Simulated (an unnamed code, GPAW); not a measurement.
# Screening of a field by 2H-NbSSe under Y2NS2 MXene, AA

How does 2H-NbSSe under Y2NS2 MXene, AA screen a perpendicular field?

Main program and level: GPAW 26.7.0 and the unnamed code; unnamed-code plane waves; layer without images along its normal, relaxation of atoms and in-plane cell, with D3(BJ) dispersion, in the first sound run; inputs show where later runs differ.

Most raw output is cut from this account.

### 1. Set-up

The cell holds 8 atoms: 1 Se, 1 Nb, 3 S, 2 Y and 1 N. Its edges and angles: a = 3.406 Å, b = 3.406 Å, c = 27.024 Å, α = 90.0°, β = 90.0°, γ = 120.0°. Regions: layer 1: 2H-NbSSe, 3 atoms (1 Se, 1 Nb and 1 S); layer 2: Y2NS2 MXene, 5 atoms (2 S, 2 Y and 1 N). Vacuum lies along c.

Coordinates:

```cif
data_structure
_symmetry_space_group_name_H-M 'P 1'
_symmetry_Int_Tables_number 1
_cell_length_a 3.4056
_cell_length_b 3.4056
_cell_length_c 27.0238
_cell_angle_alpha 90.000
_cell_angle_beta 90.000
_cell_angle_gamma 120.000
_cell_volume 271.44
loop_
_atom_site_label
_atom_site_type_symbol
_atom_site_fract_x
_atom_site_fract_y
_atom_site_fract_z
_atom_site_occupancy
Se1 Se 0.33333 0.66667 0.25903 1
Nb2 Nb 0.00000 0.00000 0.32730 1
S3 S 0.33333 0.66667 0.38717 1
S4 S 0.33333 0.66667 0.49818 1
Y5 Y 0.66667 0.33333 0.56984 1
N6 N 0.00000 0.00000 0.61958 1
Y7 Y 0.33333 0.66667 0.66931 1
S8 S 0.66667 0.33333 0.74097 1
```

### 2. Relaxation

Forces are removed first; all later runs use this geometry.

input.yaml

```yaml
crystal:
  lattice:
    - [3.40563, 0.0, 0.0]
    - [-1.702815, 2.9493620959, 0.0]
    - [0.0, 0.0, 27.0238291964]
  atoms:
    - { symbol: Se, position: [0.3333333333, 0.6666666667, 0.2590306484] }
    - { symbol: Nb, position: [0.0, 0.0, 0.3273008784] }
    - { symbol: S, position: [0.3333333333, 0.6666666667, 0.3871684391] }
    - { symbol: S, position: [0.3333333333, 0.6666666667, 0.4981815741] }
    - { symbol: "Y", position: [0.6666666667, 0.3333333333, 0.5698408588] }
    - { symbol: "N", position: [0.0, 0.0, 0.6195754629] }
    - { symbol: "Y", position: [0.3333333333, 0.6666666667, 0.6693100669] }
    - { symbol: S, position: [0.6666666667, 0.3333333333, 0.7409693516] }
  periodic: [true, true, false]
kpoints:
  mp_grid: { grid: [9, 9, 1] }
hamiltonian:
  xc: pbe
  dispersion: d3bj
scf:
  occupations: { method: fermi_dirac, width: 0.05 }
relax:
  f_tol: 0.01
  max_steps: 90
  cell: {}
```

The run is started by

```console
$ dft run input.yaml --threads 4 --pin off --max-ram 8192MiB --backend cpu --events-out ev --progress --plain --runs-dir out
```

It took 2.3 min on 4 threads of Intel Xeon Platinum 8375C at 2.90GHz (Ice Lake), shared host; peak memory 1.2 GiB; 8.5 min of CPU time.

Relaxation path:

```csv
step,energy less that of the first step (eV),largest force component (eV/Å),volume (Å³)
1,0.0000,2.2225,500.69
2,-0.4163,1.2914,511.45
3,-0.5233,0.8752,547.68
4,-0.6484,0.1935,533.52
5,-0.6536,0.1390,534.25
6,-0.6804,0.2541,538.78
7,-0.6891,0.2449,540.72
8,-0.7743,0.3185,547.47
9,-0.8973,0.8643,553.40
10,-0.9457,1.7011,564.91
11,-0.2198,2.7610,588.55
12,-1.0126,0.9115,565.15
13,-0.9840,0.9074,554.32
14,-1.0370,0.4516,557.43
15,-1.0473,0.1133,564.12
16,-1.0482,0.0807,562.27
17,-1.0487,0.0198,562.03
18,-1.0488,0.0063,562.57
19*,-1.0627,0.0063,562.57
20,-1.0627,0.0056,563.37
21*,-1.0628,0.0056,563.37
```

Relaxation steps marked * repeat the geometry before them on a plane-wave basis chosen anew for their cell, so energy and pressure can jump there. Relaxation steps 11, 13 were tried and not accepted.

The run keeps the 6 symmetry operations that it works with, so distortions that break them were not tested.

```csv
cell as run,before,after,change
a (Å),3.406,3.613,+6.1 %
b (Å),3.406,3.613,+6.1 %
```

The atoms that moved most (Å, along periodic axes as changes of fractional coordinates times the final cell, across vacuum about the mean position):

```csv
atom,dx,dy,dz,length
Se1,0.000,0.000,1.102,1.102
Nb2,0.000,0.000,0.893,0.893
S8,0.000,0.000,-0.828,0.828
N6,0.000,0.000,-0.693,0.693
S3,0.000,0.000,0.603,0.603
Y5,0.000,0.000,-0.444,0.444
Y7,0.000,0.000,-0.353,0.353
S4,0.000,0.000,-0.280,0.280
```

Final coordinates:

```cif
data_structure
_symmetry_space_group_name_H-M 'P 1'
_symmetry_Int_Tables_number 1
_cell_length_a 3.6125
_cell_length_b 3.6125
_cell_length_c 49.8477
_cell_angle_alpha 90.000
_cell_angle_beta 90.000
_cell_angle_gamma 120.000
_cell_volume 563.37
loop_
_atom_site_label
_atom_site_type_symbol
_atom_site_fract_x
_atom_site_fract_y
_atom_site_fract_z
_atom_site_occupancy
Se1 Se 0.33333 0.66667 0.16253 1
Nb2 Nb 0.00000 0.00000 0.19535 1
S3 S 0.33333 0.66667 0.22199 1
S4 S 0.33333 0.66667 0.26447 1
Y5 Y 0.66667 0.33333 0.30002 1
N6 N 0.00000 0.00000 0.32199 1
Y7 Y 0.33333 0.66667 0.35576 1
S8 S 0.66667 0.33333 0.38509 1
```

Numbers from this step:

- free energy: -20821.1553 eV
- gap by band count: 0.5884 eV
- symmetry operations: 6

The relaxation lowered the energy of the cell by 1.06 eV.

### 3. The slab's potential

With the geometry fixed, the planar mean of the potential gives the vacuum level on each side.

This step: GPAW, PAW setups; slab in vacuum (GPAW 26.7.0).

The cell differs from the one that the last finished run ended in (c 49.848 → 25.094 Å).

run.py

```python
import json
import numpy as np
from ase import Atoms
from gpaw import GPAW, PW

slab = Atoms(
    ['Se', 'Nb', 'S', 'S', 'Y', 'N', 'Y', 'S'],
    positions=[
        [0.00000, 2.08569, 7.00000],
        [0.00000, -0.00000, 8.63638],
        [-0.00000, 2.08569, 9.96426],
        [-0.00000, 2.08569, 12.08141],
        [1.80626, 1.04285, 13.85375],
        [-0.00000, -0.00000, 14.94895],
        [-0.00000, 2.08569, 16.63232],
        [1.80626, 1.04285, 18.09443]],
    cell=[[3.61252, 0.0, 0.0], [-1.80626, 3.12854, 0.0], [0.0, 0.0, 25.0944]],
    pbc=[True, True, False])

slab.calc = GPAW(mode=PW(500), xc='PBE', kpts={'size': (9, 9, 1), 'gamma': True},
                 occupations={'name': 'fermi-dirac', 'width': 0.05}, nbands='160%',
                 convergence={'density': 1e-05}, maxiter=200,
                 poissonsolver={'dipolelayer': 'xy'},
                 symmetry={'tolerance': 1e-3}, txt='slab.txt')
result = {}
energy = slab.get_potential_energy()
fermi = slab.calc.get_fermi_level()
v = slab.calc.get_electrostatic_potential().mean((0, 1)) - fermi
n = slab.calc.get_pseudo_density().mean((0, 1))
L = slab.cell[2, 2]
z = np.arange(len(v)) * L / len(v)
low, high = slab.positions[:, 2].min(), slab.positions[:, 2].max()
below, above = np.interp([low - 4.8, high + 4.8], z, v)
slopes = [np.interp(x, z, np.gradient(v, z)) for x in (low - 4.8, high + 4.8)]
eps = np.array([[slab.calc.get_eigenvalues(k, s) for k in range(len(slab.calc.get_ibz_k_points()))]
                for s in range(slab.calc.get_number_of_spins())]) - fermi
top, bottom = eps[eps < 0].max(), eps[eps > 0].min()
dipole = slab.get_dipole_moment()[2]
print(f'energy {energy:.4f} eV, Fermi level {fermi:.4f} eV, dipole {dipole:.5f} e A')
print(f'potential 4.8 A off the faces, from the Fermi level: lower {below:.4f} eV, upper {above:.4f} eV')
print(f'slope of the potential there: lower {slopes[0]:.5f}, upper {slopes[1]:.5f} eV/A')
print(f'nearest levels on the mesh: {top:.4f} and {bottom:.4f} eV')
print('magnetic moment', round(slab.get_magnetic_moment(), 3))
result.update(energy=energy, fermi=fermi, dipole=dipole, below=below, above=above, slopes=slopes, edges=[top, bottom],
              z=z.tolist(), v=v.tolist(), n=n.tolist(), positions=slab.positions.tolist(),
              forces=slab.get_forces(apply_constraint=False).tolist(), moments=slab.get_magnetic_moments().tolist())
json.dump(result, open('result.json', 'w'))
```

The run is started by

```console
$ OMP_NUM_THREADS=1 OPENBLAS_NUM_THREADS=1 python run.py
```

This step gave:

* dipole along the normal: -0.09293 e·Å
* levels nearest the Fermi level on the mesh: -0.2896, 0.2972 eV from the Fermi level
* upper work function: 6.616 eV
* lower work function: 5.125 eV
* upper ionisation energy: 6.905 eV

The electrostatic potential energy of an electron (without an applied field's), less the Fermi level, planar mean oscillates, so the rows of the table below give means over windows of 1.72 Å about each position, cut where the curve ends. Its maxima inside the range that stand out by 2 % of the span (Å: eV): 7.7: -4.71, 9.4: -8.45, 11.1: 1.47, 12.8: -3.24, 14.6: -7.33, 15.5: -1.29, 17.5: -5.08, 24.2: 6.62. Its minima: 7.0: -16.3, 8.6: -17.4, 9.9: -15.4, 12.1: -13.8, 13.8: -17.4, 14.9: -9.30, 16.6: -16.8, 18.0: -12.8.

Table of electrostatic potential energy of an electron (without an applied field's), less the Fermi level, planar mean by z; means over each step:

```csv
z (Å),"electrostatic potential energy of an electron (without an applied field's), less the Fermi level, planar mean (eV)"
0.86,5.21
2.58,5.13
4.30,5.09
6.02,-0.0714
7.74,-10.6
9.46,-12.5
11.18,-2.93
12.90,-8.58
14.62,-9.44
16.34,-9.50
18.06,-6.00
19.78,6.09
21.50,6.61
23.22,6.62
24.94,6.53
```

The pseudo valence density, planar mean oscillates, so the rows of the table below give means over windows of 1 Å about each position, cut where the curve ends. Its maxima inside the range that stand out by 2 % of the span (Å: e/Å³): 6.7: 0.315, 7.4: 0.401, 8.6: 1.07, 12.5: 0.380, 13.9: 0.823, 16.7: 0.801. Its minima: 7.1: 0.208, 7.8: 0.373, 11.0: 0.159, 13.0: 0.266, 15.8: 0.246.

Table of pseudo valence density, planar mean by z; means over each step:

z (Å), pseudo valence density, planar mean (e/Å³) and a bar:
```
        3       0.00 
        4       0.00 
        5       0.01 
        6       0.13 #####
        7       0.29 ############
        8       0.54 #####################
        9       0.76 ##############################
       10       0.37 ###############
       11       0.20 ########
       12       0.33 #############
       13       0.34 ##############
       14       0.68 ###########################
       15       0.48 ###################
       16       0.40 ################
       17       0.60 ########################
       18       0.37 ###############
       19       0.14 ######
       20       0.01 
       21       0.00 
       22       0.00
```

Force by atom:

```csv
atom,x (eV/Å),y (eV/Å),z (eV/Å),size
Se1,0.000,0.000,-0.081,0.081
Nb2,0.000,0.000,-0.100,0.100
S3,0.000,0.000,-0.099,0.099
S4,0.000,0.000,0.081,0.081
Y5,0.000,0.000,0.032,0.032
N6,0.000,0.000,-0.027,0.027
Y7,0.000,0.000,0.109,0.109
S8,0.000,0.000,0.063,0.063
```

The layer is gapped, so the Fermi level lies somewhere inside the gap, set by smearing and numerics, and these work functions are no property of the material; the band edges below the vacuum level are. The potential is flat to 2.7e-4 eV/Å where it is read, so the vacuum is wide enough. The geometry is the other program's minimum (found with a dispersion term); here the largest force on a free atom is 0.11 eV/Å.

### 4. In a field

A uniform field along the normal polarises the slab; the atoms stay fixed, so this is the electronic response alone.

run.py, as its differences from that of step 3:

```diff
@@ -4,2 +4,3 @@
 from gpaw import GPAW, PW
+from gpaw.external import ConstantElectricField
 
@@ -23,2 +24,3 @@
                  poissonsolver={'dipolelayer': 'xy'},
+                 external=ConstantElectricField(-0.2, [0, 0, 1]),
                  symmetry={'tolerance': 1e-3}, txt='slab.txt')
```

This step gave:

```yaml
dipole_along_the_normal: -0.2488 e·Å
levels_nearest_the_fermi_level_on_the_mesh: -0.2759, 0.2837 eV from the Fermi level
potential_below_the_slab_the_applied_field_s_own_ramp_left_out: 3.813 eV from the Fermi level
potential_above_the_slab_the_applied_field_s_own_ramp_left_out: 7.796 eV from the Fermi level
```

The electrostatic potential energy of an electron (without an applied field's), less the Fermi level, planar mean oscillates, so the rows of the table below give means over windows of 1 Å about each position, cut where the curve ends. Its maxima inside the range that stand out by 2 % of the span (Å: eV): 7.7: -5.66, 9.4: -9.07, 11.1: 1.16, 12.8: -3.21, 14.6: -6.99, 15.5: -0.776, 17.5: -4.22, 23.8: 7.80. Its minima: 7.0: -17.4, 8.6: -18.2, 9.9: -15.9, 12.1: -13.9, 13.8: -17.2, 14.9: -8.91, 16.6: -16.1, 18.0: -11.8.

The electrostatic potential energy of an electron (without an applied field's), less the Fermi level, planar mean by z; means over each step:

z (Å), electrostatic potential energy of an electron (without an applied field's), less the Fermi level, planar mean (eV) and a bar from the least value:
```
        0        4.6 #########################
        1        3.8 ########################
        2        3.8 ########################
        3        3.8 ########################
        4        3.8 ########################
        5        3.7 ########################
        6        0.7 ####################
        7      -12.8 #
        8       -9.4 ######
        9      -13.7 
       10      -11.6 ###
       11       -0.2 ###################
       12       -9.3 ######
       13       -5.8 ###########
       14      -13.6 
       15       -5.9 ###########
       16       -6.3 ##########
       17      -10.5 ####
       18       -7.9 ########
       19        4.5 #########################
       20        7.7 ##############################
       21        7.8 ##############################
       22        7.8 ##############################
       23        7.8 ##############################
       24        7.8 ##############################
       25        7.4 #############################
```

Force by atom:

```csv
atom,x (eV/Å),y (eV/Å),z (eV/Å),size
Se1,0.000,0.000,-0.087,0.087
Nb2,0.000,0.000,-0.066,0.066
S3,0.000,0.000,-0.161,0.161
S4,0.000,0.000,0.129,0.129
Y5,0.000,0.000,-0.027,0.027
N6,0.000,0.000,0.035,0.035
Y7,0.000,0.000,0.049,0.049
S8,0.000,0.000,0.100,0.100
```

The dipole is now -0.249 e Å, against -0.093 in the run without a field.

### 5. Field on

run.py, as its differences from that of step 4:

```diff
@@ -24,3 +24,3 @@
                  poissonsolver={'dipolelayer': 'xy'},
-                 external=ConstantElectricField(-0.2, [0, 0, 1]),
+                 external=ConstantElectricField(-0.1, [0, 0, 1]),
                  symmetry={'tolerance': 1e-3}, txt='slab.txt')
```

This step gave:

- dipole along the normal: -0.1710 e·Å
- levels nearest the Fermi level on the mesh: -0.2831, 0.2907 eV from the Fermi level
- potential below the slab, the applied field's own ramp left out: 4.468 eV from the Fermi level
- potential above the slab, the applied field's own ramp left out: 7.206 eV from the Fermi level

The electrostatic potential energy of an electron (without an applied field's), less the Fermi level, planar mean oscillates, so the rows of the table below give means over windows of 1 Å about each position, cut where the curve ends. Its maxima inside the range that stand out by 2 % of the span (Å: eV): 7.7: -5.18, 9.4: -8.76, 11.1: 1.32, 12.8: -3.23, 14.6: -7.16, 15.5: -1.03, 17.5: -4.65, 23.8: 7.21. Its minima: 7.0: -16.9, 8.6: -17.8, 9.9: -15.7, 12.1: -13.9, 13.8: -17.3, 14.9: -9.10, 16.6: -16.4, 18.0: -12.3.

Electrostatic potential energy of an electron (without an applied field's), less the Fermi level, planar mean against z; means over each step:

z (Å), electrostatic potential energy of an electron (without an applied field's), less the Fermi level, planar mean (eV) and a bar from the least value:
```
        0        5.0 ###########################
        1        4.5 ##########################
        2        4.5 ##########################
        3        4.5 ##########################
        4        4.5 ##########################
        5        4.3 ##########################
        6        1.3 ######################
        7      -12.3 ##
        8       -8.9 #######
        9      -13.3 #
       10      -11.3 ###
       11        0.0 ####################
       12       -9.2 ######
       13       -5.8 ###########
       14      -13.7 
       15       -6.1 ###########
       16       -6.5 ##########
       17      -10.8 ####
       18       -8.4 ########
       19        4.0 #########################
       20        7.1 ##############################
       21        7.2 ##############################
       22        7.2 ##############################
       23        7.2 ##############################
       24        7.2 ##############################
       25        6.9 ##############################
```

Force by atom:

```csv
atom,x (eV/Å),y (eV/Å),z (eV/Å),size
Se1,0.000,0.000,-0.083,0.083
Nb2,0.000,0.000,-0.083,0.083
S3,0.000,0.000,-0.128,0.128
S4,0.000,0.000,0.104,0.104
Y5,0.000,0.000,0.003,0.003
N6,0.000,0.000,0.003,0.003
Y7,0.000,0.000,0.079,0.079
S8,0.000,0.000,0.082,0.082
```

The dipole is now -0.171 e Å, against -0.093 in the run without a field.

### 6. Field on

run.py, as its differences from that of step 5:

```diff
@@ -24,3 +24,3 @@
                  poissonsolver={'dipolelayer': 'xy'},
-                 external=ConstantElectricField(-0.1, [0, 0, 1]),
+                 external=ConstantElectricField(-0.05, [0, 0, 1]),
                  symmetry={'tolerance': 1e-3}, txt='slab.txt')
```

### 7. In a field

run.py, as its differences from that of step 6:

```diff
@@ -24,3 +24,3 @@
                  poissonsolver={'dipolelayer': 'xy'},
-                 external=ConstantElectricField(-0.05, [0, 0, 1]),
+                 external=ConstantElectricField(0.05, [0, 0, 1]),
                  symmetry={'tolerance': 1e-3}, txt='slab.txt')
```

The electrostatic potential energy of an electron (without an applied field's), less the Fermi level, planar mean oscillates, so the rows of the table below give means over windows of 1.72 Å about each position, cut where the curve ends. Its maxima inside the range that stand out by 2 % of the span (Å: eV): 7.7: -4.47, 9.4: -8.29, 11.1: 1.55, 12.8: -3.25, 14.6: -7.42, 15.5: -1.42, 17.5: -5.30. Its minima: 7.0: -16.1, 8.6: -17.2, 9.9: -15.3, 12.1: -13.8, 13.8: -17.4, 14.9: -9.40, 16.6: -17.0, 18.0: -13.0.

Electrostatic potential energy of an electron (without an applied field's), less the Fermi level, planar mean against z; means over each step:

```csv
z (Å),"electrostatic potential energy of an electron (without an applied field's), less the Fermi level, planar mean (eV)"
0.86,5.50
2.58,5.45
4.30,5.41
6.02,0.235
7.74,-10.3
9.46,-12.3
11.18,-2.86
12.90,-8.59
14.62,-9.53
16.34,-9.67
18.06,-6.24
19.78,5.80
21.50,6.32
23.22,6.32
24.94,6.27
```

### 8. In a field

run.py, as its differences from that of step 7:

```diff
@@ -24,3 +24,3 @@
                  poissonsolver={'dipolelayer': 'xy'},
-                 external=ConstantElectricField(0.05, [0, 0, 1]),
+                 external=ConstantElectricField(0.1, [0, 0, 1]),
                  symmetry={'tolerance': 1e-3}, txt='slab.txt')
```

The dipole is now -0.0151 e Å, against -0.093 in the run without a field.

### 9. In a field

run.py, as its differences from that of step 8:

```diff
@@ -24,3 +24,3 @@
                  poissonsolver={'dipolelayer': 'xy'},
-                 external=ConstantElectricField(0.1, [0, 0, 1]),
+                 external=ConstantElectricField(0.2, [0, 0, 1]),
                  symmetry={'tolerance': 1e-3}, txt='slab.txt')
```

(Part 1 of 2 ends here.)

[Logs are printed without paths, hosts, clocks, repeated set-up lines and the standing remarks that a program may print on its own settings, such as how far it seeks lower states.]

[Hosts, paths, dates, database ids (printed as entryN), source tags and the programs' standing remarks are cut or masked in the printed files.]
